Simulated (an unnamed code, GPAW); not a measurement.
**STM contrast on Br/Au(100)**

What would a tunnelling microscope show on Br/Au(100)?

Program: GPAW 26.7.0 and the unnamed code. Level of theory: unnamed-code plane waves; slab in vacuum with a dipole correction, relaxation, in the first sound run; inputs show where later runs differ. Results are calculated unless marked as measured.

## Step 1: Starting point

The cell holds 5 atoms: 4 Au and 1 Br. Cell: a = 2.885 Å, b = 2.885 Å, c = 23.870 Å, α = 90.0°, β = 90.0°, γ = 90.0°. Vacuum lies along c.

## Step 2: Relaxing the atoms

Forces are removed first; all later runs use this geometry. The lowest 2 atoms are held at bulk positions and keep their forces.

The input, input.yaml:

```yaml
crystal:
  lattice:
    - [2.8849956672, 0.0, 0.0]
    - [0.0, 2.8849956672, 0.0]
    - [0.0, 0.0, 23.8703553925]
  atoms:
    - { symbol: Au, position: [0.5, 0.5, 0.3351437324] }
    - { symbol: Au, position: [0.0, 0.0, 0.4206053842] }
    - { symbol: Au, position: [0.5, 0.5, 0.5060670359] }
    - { symbol: Au, position: [0.0, 0.0, 0.5915286877] }
    - { symbol: Br, position: [0.5, 0.5, 0.6648562676] }
kpoints:
  mp_grid: { grid: [11, 11, 1] }
hamiltonian:
  xc: pbe
scf:
  occupations: { method: fermi_dirac, width: 0.1 }
efield:
  axis: 3
  dipole_correction: true
  ramp_width: 0.05
relax:
  f_tol: 0.02
  max_steps: 60
  constraints: [{ sites: [0, 1] }]
output:
  write_potential: true
  write_density: true
  volumetric_format: npy
```

Command:

```bash
$ dft run input.yaml --threads 4 --pin off --max-ram 8192MiB --backend cpu --events-out ev --progress --plain --runs-dir out
```

Numbers of over 12 decimals in the logs are rounded to 6 here.

Log:

```text
Engine: dft, aarch64-unknown-linux-gnu
Pseudopotentials: kind: paw
Pseudopotential: Au, paw, valence charge 19, recommended cutoff 420 eV (normal), Au.paw
Pseudopotential: Br, paw, valence charge 7, recommended cutoff 420 eV (normal), Br.paw
Functional definition: PBE
  parameter kappa = 0.804
  parameter beta = 0.066725
  exchange = pbe_x(kappa = kappa, mu = beta*pi^2/3)
  correlation = pbe_c(beta = beta)
Crystal: 5 atoms, lattice volume = 198.678 Å³
Basis set: ecut = 420 eV, 3875 PW (Γ), exchange–correlation on 40×40×320 points (8 copies of the dense FFT grid, shifted against one another)
Bands: 50, of which v1, the nominal top of the filled ones, is band 42 counted from 1 (41 counted from 0)
Symmetry: 8 space group operations
Space group: P4mm (ITA 99), of the structure as read, at distance tolerance 5.8e-5 Å
k-points: 21 of 121
Non-local potential: Au, projectors of the file, l = 0: 3, l = 1: 2, l = 2: 2, l = 3: 1
Non-local potential: Br, projectors of the file, l = 0: 2, l = 1: 2, l = 2: 2
PAW form: soft (Blöchl's): semilocal exchange-correlation on the pseudo side does not see the compensation charge
PAW one-centre angular grid: Au, 590 points (default); XC on 64 Gauss nodes
PAW one-centre angular grid: Br, 110 points (default); XC on 64 Gauss nodes
Initial density: superposition of atomic densities (neutral atoms: chi_scale 0, normalization atom), corrected by the library's trained network
Initial wavefunctions: pseudopotential atomic-orbital guess
Functional: x = pbe(κ = 0.804, μ = 0.219515), c = pbe(β = 0.066725)
SCF iter   1: F=—  HF=-55378.508878 eV  |F-HF|=—  |Δ(HF+E_count)|=         —  Δρ=5.52e-3  dr2=1.97e0  ethr=1.77e-3  p=-0.002 e·Å  D=-1.62e-3 V/Å  ΔV_dip=0.04 eV  dr2_dipole=1.08e0  V_vac-E_F(+/−)=4.49/4.45 eV  ⟨swp⟩=10.7  Hψ=5226  notcnv=0  defer=15
efield: sawtooth ramp at fractional position 0.9750 (placed from the atoms, in the widest stretch of the axis that holds none; the zero of the levels goes with the place), width 0.0500; the density the first Hamiltonian is built on has a dipole p = -0.002 e·Å; the dipole correction subtracts the counter field D = -1.62e-3 V/Å, which shifts the + side's vacuum level by +0.04 eV against the − side's; the planar-averaged density in the ramp window peaks in size at 1.5e-5 e/Å³
preconditioner: auto → LDOS  [metal: Δε(μ)=0.035 eV  Ē_g=9.400 eV  σ=0.100 eV  W_gap=0.09  n_scr=44 (ndim 8)  ℏωp=18.8 eV  f_vac=0.536  D(μ)=1.89/eV (n_scr^D=8)  β→1.0]
SCF iter   2: F=—  HF=-55378.449427 eV  |F-HF|=—  |Δ(HF+E_count)|=   5.95e-2  Δρ=1.81e-3  dr2=2.89e-2  ethr=1.77e-3  p=0.014 e·Å  D=1.23e-2 V/Å  ΔV_dip=-0.29 eV  dr2_dipole=5.63e-3  V_vac-E_F(+/−)=4.80/5.09 eV  ⟨swp⟩=2.0  Hψ=1284  notcnv=0  defer=33
SCF iter   3: F=—  HF=-55378.447256 eV  |F-HF|=—  |Δ(HF+E_count)|=   2.17e-3  Δρ=1.23e-3  dr2=6.59e-3  ethr=3.48e-5  p=0.012 e·Å  D=1.09e-2 V/Å  ΔV_dip=-0.26 eV  dr2_dipole=2.65e-4  V_vac-E_F(+/−)=4.76/5.02 eV  ⟨swp⟩=3.0  Hψ=2205  notcnv=0  defer=34
SCF iter   4: F=—  HF=-55378.445715 eV  |F-HF|=—  |Δ(HF+E_count)|=   1.54e-3  Δρ=2.35e-4  dr2=2.50e-4  ethr=7.93e-6  p=0.012 e·Å  D=1.14e-2 V/Å  ΔV_dip=-0.27 eV  dr2_dipole=8.63e-6  V_vac-E_F(+/−)=4.79/5.06 eV  ⟨swp⟩=2.3  Hψ=1734  notcnv=0  defer=34
SCF iter   5: F=—  HF=-55378.445665 eV  |F-HF|=—  |Δ(HF+E_count)|=   4.96e-5  Δρ=5.03e-5  dr2=1.29e-5  ethr=3.01e-7  p=0.012 e·Å  D=1.13e-2 V/Å  ΔV_dip=-0.27 eV  dr2_dipole=1.62e-6  V_vac-E_F(+/−)=4.79/5.06 eV  ⟨swp⟩=2.8  Hψ=1764  notcnv=0  defer=34
SCF iter   6: F=-55378.445665 eV  HF=-55378.445665 eV  |F-HF|=3.23e-7  |Δ(HF+E_count)|=   2.22e-7  Δρ=1.81e-5  dr2=9.38e-7  ethr=1.20e-8  p=0.013 e·Å  D=1.14e-2 V/Å  ΔV_dip=-0.27 eV  dr2_dipole=1.37e-7  V_vac-E_F(+/−)=4.79/5.07 eV  ⟨swp⟩=13.1  Hψ=9945  notcnv=0
SCF 1 converged in 6 iterations: F = -55378.445665 eV  dr2 = 9.38e-7
  Residual-converged pass: ⟨swp⟩=1.0  Hψ=1134  notcnv=0  max |occ|·‖R‖ = 7.0e-9 eV (tolerance 1.0e-8 eV)  dr2=9.38e-7  dr2_onsite=3.55e-8  max |Δocc| = 1.4e-10
  greatest PAW one-centre occupation: 1.000 electrons in one spin orbital (limit 2), on the Au atom at site 2 (counted from 0), in its partial waves of l = 0
relax step   1: F+E_penalty+E_count = -55378.44566481 eV  Δ(F+E_penalty+E_count) = +0.000e0 eV  max|allowed force component| = 2.824e0 eV/Å  Δτ_max = 0.0000 Å  (6 SCF iters, dr2 threshold 1.00e-5 eV, accepted)
Initial density: handed on by an earlier stage of this run
Initial wavefunctions: those handed on with the density
iter 1 solved again at ethr=3.45e-4 eV; its pass at ethr=3.10e-3 eV (dr2=2.87e-1 eV) is discarded
SCF iter   1: F=—  HF=-55378.953823 eV  |F-HF|=—  |Δ(HF+E_count)|=         —  Δρ=3.41e-3  dr2=2.91e-1  ethr=3.45e-4  p=0.013 e·Å  D=1.14e-2 V/Å  ΔV_dip=-0.27 eV  dr2_dipole=1.41e-1  V_vac-E_F(+/−)=4.88/5.15 eV  ⟨swp⟩=2.1  Hψ=4311  notcnv=0  defer=27
efield: sawtooth ramp at fractional position 0.9750 (handed on by an earlier solve), width 0.0500; the density the first Hamiltonian is built on has a dipole p = 0.013 e·Å; the dipole correction subtracts the counter field D = 1.14e-2 V/Å, which shifts the + side's vacuum level by -0.27 eV against the − side's; the planar-averaged density in the ramp window peaks in size at 6.4e-6 e/Å³
preconditioner: auto → LDOS  [metal: Δε(μ)=0.053 eV  Ē_g=9.301 eV  σ=0.100 eV  W_gap=0.13  n_scr=44 (ndim 8)  ℏωp=18.8 eV  f_vac=0.528  D(μ)=1.91/eV (n_scr^D=10)  β→1.0]
SCF iter   2: F=—  HF=-55378.944196 eV  |F-HF|=—  |Δ(HF+E_count)|=   9.63e-3  Δρ=9.64e-4  dr2=1.34e-2  ethr=3.45e-4  p=-0.001 e·Å  D=-5.54e-4 V/Å  ΔV_dip=0.01 eV  dr2_dipole=4.14e-3  V_vac-E_F(+/−)=5.08/5.06 eV  ⟨swp⟩=2.0  Hψ=1184  notcnv=0  defer=27
SCF iter   3: F=—  HF=-55378.943499 eV  |F-HF|=—  |Δ(HF+E_count)|=   6.97e-4  Δρ=2.13e-4  dr2=1.11e-4  ethr=1.62e-5  p=0.002 e·Å  D=1.58e-3 V/Å  ΔV_dip=-0.04 eV  dr2_dipole=1.13e-6  V_vac-E_F(+/−)=5.03/5.07 eV  ⟨swp⟩=1.6  Hψ=1401  notcnv=0  defer=28
SCF iter   4: F=—  HF=-55378.943539 eV  |F-HF|=—  |Δ(HF+E_count)|=   4.08e-5  Δρ=1.08e-4  dr2=4.81e-5  ethr=1.20e-7  p=0.002 e·Å  D=2.11e-3 V/Å  ΔV_dip=-0.05 eV  dr2_dipole=5.95e-8  V_vac-E_F(+/−)=5.02/5.07 eV  ⟨swp⟩=12.6  Hψ=11515  notcnv=0
SCF iter   5: F=-55378.943527 eV  HF=-55378.943529 eV  |F-HF|=2.45e-6  |Δ(HF+E_count)|=   1.05e-5  Δρ=2.59e-5  dr2=3.05e-6  ethr=5.80e-8  p=0.002 e·Å  D=2.05e-3 V/Å  ΔV_dip=-0.05 eV  dr2_dipole=1.22e-7  V_vac-E_F(+/−)=5.02/5.07 eV  ⟨swp⟩=13.2  Hψ=10834  notcnv=0
SCF 2 converged in 5 iterations: F = -55378.943527 eV  dr2 = 3.05e-6
[...]
SCF iter   4: F=—  HF=-55379.135402 eV  |F-HF|=—  |Δ(HF+E_count)|=   3.51e-4  Δρ=5.86e-5  dr2=1.17e-5  ethr=1.58e-6  p=-0.004 e·Å  D=-3.69e-3 V/Å  ΔV_dip=0.09 eV  dr2_dipole=7.94e-7  V_vac-E_F(+/−)=5.17/5.08 eV  ⟨swp⟩=2.6  Hψ=1591  notcnv=0  defer=26
SCF iter   5: F=-55379.135397 eV  HF=-55379.135400 eV  |F-HF|=3.11e-6  |Δ(HF+E_count)|=   1.78e-6  Δρ=3.07e-5  dr2=4.26e-6  ethr=1.41e-8  p=-0.004 e·Å  D=-3.80e-3 V/Å  ΔV_dip=0.09 eV  dr2_dipole=6.97e-8  V_vac-E_F(+/−)=5.17/5.08 eV  ⟨swp⟩=14.5  Hψ=11229  notcnv=0
SCF 3 converged in 5 iterations: F = -55379.135397 eV  dr2 = 4.26e-6
relax step   3: F+E_penalty+E_count = -55379.13539693 eV  Δ(F+E_penalty+E_count) = -1.919e-1 eV  max|allowed force component| = 7.970e-1 eV/Å  Δτ_max = 0.1946 Å  (5 SCF iters, dr2 threshold 1.00e-4 eV, accepted)
[... from here on, the SCF cycles and remarks between the steps are left out ...]
relax step   4: F+E_penalty+E_count = -55379.26215837 eV  Δ(F+E_penalty+E_count) = -1.268e-1 eV  max|allowed force component| = 5.306e-1 eV/Å  Δτ_max = 0.1949 Å  (5 SCF iters, dr2 threshold 1.00e-4 eV, accepted)
relax step   5: F+E_penalty+E_count = -55379.35045554 eV  Δ(F+E_penalty+E_count) = -8.830e-2 eV  max|allowed force component| = 3.668e-1 eV/Å  Δτ_max = 0.2000 Å  (5 SCF iters, dr2 threshold 1.00e-4 eV, accepted)
relax step   6: F+E_penalty+E_count = -55379.40834977 eV  Δ(F+E_penalty+E_count) = -5.789e-2 eV  max|allowed force component| = 2.302e-1 eV/Å  Δτ_max = 0.2000 Å  (5 SCF iters, dr2 threshold 5.96e-5 eV, accepted)
relax step   7: F+E_penalty+E_count = -55379.44337552 eV  Δ(F+E_penalty+E_count) = -3.503e-2 eV  max|allowed force component| = 1.350e-1 eV/Å  Δτ_max = 0.2000 Å  (5 SCF iters, dr2 threshold 2.09e-5 eV, accepted)
relax step   8: F+E_penalty+E_count = -55379.46266418 eV  Δ(F+E_penalty+E_count) = -1.929e-2 eV  max|allowed force component| = 6.847e-2 eV/Å  Δτ_max = 0.2000 Å  (5 SCF iters, dr2 threshold 6.27e-6 eV, accepted)
relax step   9: F+E_penalty+E_count = -55379.47135060 eV  Δ(F+E_penalty+E_count) = -8.686e-3 eV  max|allowed force component| = 2.415e-2 eV/Å  Δτ_max = 0.2000 Å  (6 SCF iters, dr2 threshold 1.21e-6 eV, accepted)
relax step  10: F+E_penalty+E_count = -55379.47319223 eV  Δ(F+E_penalty+E_count) = -1.842e-3 eV  max|allowed force component| = 1.316e-2 eV/Å  Δτ_max = 0.1957 Å  (7 SCF iters, accepted)
SCF iter   1: F=—  HF=-55379.473330 eV  |F-HF|=—  |Δ(HF+E_count)|=         —  Δρ=3.54e-4  dr2=2.37e-4  ethr=1.52e-6  p=-0.039 e·Å  D=-3.57e-2 V/Å  ΔV_dip=0.85 eV  dr2_dipole=2.86e-5  V_vac-E_F(+/−)=5.93/5.08 eV  ⟨swp⟩=3.0  Hψ=2476  notcnv=0  defer=31
efield: sawtooth ramp at fractional position 0.9750 (handed on by an earlier solve), width 0.0500; the density the first Hamiltonian is built on has a dipole p = -0.039 e·Å; the dipole correction subtracts the counter field D = -3.57e-2 V/Å, which shifts the + side's vacuum level by +0.85 eV against the − side's; the planar-averaged density in the ramp window peaks in size at 1.1e-5 e/Å³
preconditioner: auto → LDOS  [metal: Δε(μ)=0.147 eV  Ē_g=8.912 eV  σ=0.100 eV  W_gap=0.35  n_scr=44 (ndim 8)  ℏωp=18.8 eV  f_vac=0.462  D(μ)=1.91/eV (n_scr^D=10)  β→1.0]
SCF iter   2: F=—  HF=-55379.473324 eV  |F-HF|=—  |Δ(HF+E_count)|=   6.65e-6  Δρ=1.73e-4  dr2=1.59e-4  ethr=2.85e-7  p=-0.039 e·Å  D=-3.58e-2 V/Å  ΔV_dip=0.85 eV  dr2_dipole=8.82e-8  V_vac-E_F(+/−)=5.93/5.08 eV  ⟨swp⟩=2.8  Hψ=1844  notcnv=0  defer=31
SCF iter   3: F=—  HF=-55379.473288 eV  |F-HF|=—  |Δ(HF+E_count)|=   3.55e-5  Δρ=5.83e-5  dr2=1.51e-5  ethr=1.91e-7  p=-0.039 e·Å  D=-3.53e-2 V/Å  ΔV_dip=0.84 eV  dr2_dipole=9.16e-8  V_vac-E_F(+/−)=5.92/5.08 eV  ⟨swp⟩=2.3  Hψ=1574  notcnv=0  defer=31
SCF iter   4: F=—  HF=-55379.473258 eV  |F-HF|=—  |Δ(HF+E_count)|=   3.05e-5  Δρ=8.09e-6  dr2=3.07e-7  ethr=1.82e-8  p=-0.039 e·Å  D=-3.54e-2 V/Å  ΔV_dip=0.85 eV  dr2_dipole=2.80e-8  V_vac-E_F(+/−)=5.92/5.08 eV  ⟨swp⟩=2.8  Hψ=1617  notcnv=0  defer=31
SCF iter   5: F=-55379.473257 eV  HF=-55379.473257 eV  |F-HF|=1.23e-8  |Δ(HF+E_count)|=   2.48e-8  Δρ=2.56e-6  dr2=9.58e-9  ethr=1.20e-10  p=-0.039 e·Å  D=-3.55e-2 V/Å  ΔV_dip=0.85 eV  dr2_dipole=1.55e-9  V_vac-E_F(+/−)=5.92/5.08 eV  ⟨swp⟩=11.8  Hψ=8312  notcnv=0
SCF 11 converged in 5 iterations: F = -55379.473257 eV  dr2 = 9.58e-9
relax step  11: F+E_penalty+E_count = -55379.47325749 eV  Δ(F+E_penalty+E_count) = -6.526e-5 eV  max|allowed force component| = 1.897e-3 eV/Å  Δτ_max = 0.0141 Å  (5 SCF iters, accepted)
NSCF: frozen V_eff on 21 k-points
the band table was solved once a step of the walk had ended and its energy, with any forces and stress, was formed, with the checks that follow a solve (5746 applications of the Hamiltonian). They found nothing against the state; the energy, forces and stress were not computed again (output.eigenvalues in the input reference)
WARN: The output density's exchange-correlation potential varies sharply where the density is thin. Do not read a vacuum level from v_tot or v_xc, or from such a field of the output density. On a cell that repeats whose density bears no net charge and no dipole along the vacuum's axis use v_es (v_loc + v_h of the components); under efield.dipole_correction with no amplitude use v_es + v_field, which holds any externa [...]
SCF converged after 5 iterations
Free energy (F): -55379.473257 eV
Harris-Foulkes:  -55379.473257 eV  (|F-HF|=1.23e-8)
Internal energy: -55379.411540 eV  (E = F + TS)
E sigma→0 (E₀):  -55379.442399 eV
Entropy (-TS):   -0.061718 eV (-12.344 meV/atom)
Fermi energy:    4.795961 eV
Dipole field:    D = -0.035522 V/Å  (p = -0.039002 e·Å, saw-weighted, corrected)
Work function:   Φ+ = 5.9231 eV   Φ− = 5.0752 eV
Levels:          The Fermi level and band energies are counted from a zero that moves with the ramp; work functions are not
--- Per-component energies (eV) ---
  E_band       = -2003.442577
  E_kinetic    = 2548.811087
  E_local      = -110401.887048  (includes V_loc(G=0)·N_el)
  E_nonlocal   = 368.540340
  E_hartree    = 54070.297995
  E_xc         = -1172.098628
  E_vxc        = -1198.544800  (∫ρ·V_xc dr)
  E_paw        = -41075.004626  (= ΣΔE_a)
  E_vpaw       = -1460.211477  (= ΣTr[D̂ρ^β])
  E_aug_tail   = 0.005772  (compensation charges beyond the density's cutoff)
  E_efield     = 0.000693  (sawtooth field / dipole correction)
  E_vefield    = -0.763205  (∫n·V_field dr)
  E_ewald      = 40281.922876
  E_smearing   = -0.061718  (= −TS)
  E_closure    = 0.000000  (closes the sum)
  Σ components = -55379.473257   (vs F -55379.473257, Δ=0.00e0)
--- Forces (eV/Å), atoms counted from 1 ---
  atom   1  Au    -0.00000000    -0.00000000    -0.27923264
  atom   2  Au     0.00000000     0.00000000     0.27630207
  atom   3  Au     0.00000000    -0.00000000     0.00189691
  atom   4  Au     0.00000000     0.00000000     0.00170468
  atom   5  Br    -0.00000000     0.00000000    -0.00065507
  max |Σ_I F_I| component: 1.59e-5 eV/Å
--- Band table (eV; the first three rows and the last of 21) ---
  k-point 0: bands = [... 38 lower, 3.0679, 3.1408, 3.1408, 4.6423, 5.4379, 5.4379, 6.4299, 9.7634, ... 4 higher]
  k-point 1: bands = [... 38 lower, 2.9763, 3.0905, 3.1826, 4.6187, 4.9904, 5.5017, 6.8854, 9.9100, ... 4 higher]
  k-point 2: bands = [... 38 lower, 2.9443, 2.9855, 3.1605, 3.4192, 5.6433, 5.6791, 7.9239, 10.3206, ... 4 higher]
  k-point 20: bands = [... 38 lower, 3.6917, 3.8845, 6.4843, 7.5616, 8.2639, 9.5545, 9.6626, 10.1758, ... 4 higher]
--- Relaxed structure (11 steps of the walk, 11 accepted, 0 SCFs on fresh bases) ---
  F+E_penalty+E_count = -55379.47325749 eV   max|allowed force component| = 1.897e-3 eV/Å
  atoms:
    - { symbol: Au, position: [0.5, 0.5, 0.335144] }
    - { symbol: Au, position: [0.0, 0.0, 0.420605] }
    - { symbol: Au, position: [0.5, 0.5, 0.510337] }
    - { symbol: Au, position: [1.115250664434652e-17, 0.0, 0.598466] }
    - { symbol: Br, position: [0.5, 0.5, 0.738827] }
```

The job ended after 52 s (4 threads of Arm Neoverse V1, shared host; peak memory 0.56 GiB; 3.3 min of CPU time).

This run has no spin polarisation although its electron count is odd.

Step by step:

| step | energy less that of the first step (eV) | largest force component (eV/Å) |
| --- | --- | --- |
| 1 | 0.0000 | 2.8238 |
| 2 | -0.4979 | 1.2764 |
| 3 | -0.6897 | 0.7970 |
| 4 | -0.8165 | 0.5306 |
| 5 | -0.9048 | 0.3668 |
| 6 | -0.9627 | 0.2302 |
| 7 | -0.9977 | 0.1350 |
| 8 | -1.0170 | 0.0685 |
| 9 | -1.0257 | 0.0242 |
| 10 | -1.0275 | 0.0132 |
| 11 | -1.0276 | 0.0019 |

The run keeps the 8 symmetry operations that it works with, so distortions that break them were not tested.

The atoms that moved most (Å):

| atom | dx | dy | dz | length |
| --- | --- | --- | --- | --- |
| Br5 | 0.000 | 0.000 | 1.766 | 1.766 |
| Au4 | 0.000 | 0.000 | 0.166 | 0.166 |
| Au3 | 0.000 | 0.000 | 0.102 | 0.102 |

Final coordinates:

```xyz
5
Lattice="2.8850 0.0000 0.0000 0.0000 2.8850 0.0000 0.0000 0.0000 23.8704" Properties=species:S:1:pos:R:3
Au    1.4425    1.4425    8.0000
Au    0.0000    0.0000   10.0400
Au    1.4425    1.4425   12.1819
Au    0.0000    0.0000   14.2856
Br    1.4425    1.4425   17.6361
```

This step gave:

```
free energy             : -55379.4733 eV
smearing term TS        : 0.06172 eV
symmetry operations     : 8
upper work function     : 5.923 eV
lower work function     : 5.075 eV
dipole along the normal : -0.03900 e·Å
dipole field            : -0.03552 V/Å
vacuum level above      : 10.72 eV
vacuum level below      : 9.871 eV
```

The electrostatic potential energy of an electron (with the applied field's), less the Fermi level, planar mean oscillates, so the rows of the table below give means over windows of 2.24 Å about each position, cut where the curve ends. Its maxima inside the range that stand out by 2 % of the span (Å: eV): 9.0: -1.58, 11.0: -0.729, 13.3: -0.752, 16.1: 4.72. Its minima: 8.1: -13.8, 10.0: -14.2, 12.2: -14.1, 14.3: -13.8, 17.6: -15.7.

Electrostatic potential energy of an electron (with the applied field's), less the Fermi level, planar mean against z; means over each step:

| z (Å) | electrostatic potential energy of an electron (with the applied field's), less the Fermi level, planar mean (eV) |
| --- | --- |
| 1.12 | 5.13 |
| 3.36 | 5.08 |
| 5.60 | 4.83 |
| 7.84 | -6.82 |
| 10.08 | -7.79 |
| 12.32 | -7.70 |
| 14.56 | -6.43 |
| 16.80 | -3.23 |
| 19.04 | 2.30 |
| 21.28 | 5.92 |
| 23.52 | 5.87 |

The valence density, planar mean oscillates, so the rows of the table below give means over windows of 1 Å about each position, cut where the curve ends. Its maxima inside the range that stand out by 2 % of the span (Å: e/Å³): 8.1: 2.03, 10.0: 2.04, 12.2: 2.04, 14.3: 2.04, 17.9: 0.459. Its minima: 9.0: 0.356, 11.0: 0.303, 13.3: 0.317, 16.0: 0.0425.

Valence density, planar mean against z; means over each step:

| z (Å) | valence density, planar mean (e/Å³) |
| --- | --- |
| 4 | 4.7e-5 |
| 5 | 7.4e-4 |
| 6 | 0.0128 |
| 7 | 0.309 |
| 8 | 1.65 |
| 9 | 0.579 |
| 10 | 1.65 |
| 11 | 0.520 |
| 12 | 1.57 |
| 13 | 0.653 |
| 14 | 1.45 |
| 15 | 0.697 |
| 16 | 0.0631 |
| 17 | 0.327 |
| 18 | 0.406 |
| 19 | 0.0736 |
| 20 | 0.00319 |
| 21 | 1.3e-4 |

The relaxation lowered the energy of the cell by 1.03 eV.

[end of part 1 of 2]

[Logs are printed without paths, hosts, clocks, repeated set-up lines and the standing remarks that a program may print on its own settings, such as how far it seeks lower states.]

[Hosts, paths, dates, database ids (printed as entryN), source tags and the programs' standing remarks are cut or masked in the printed files.]
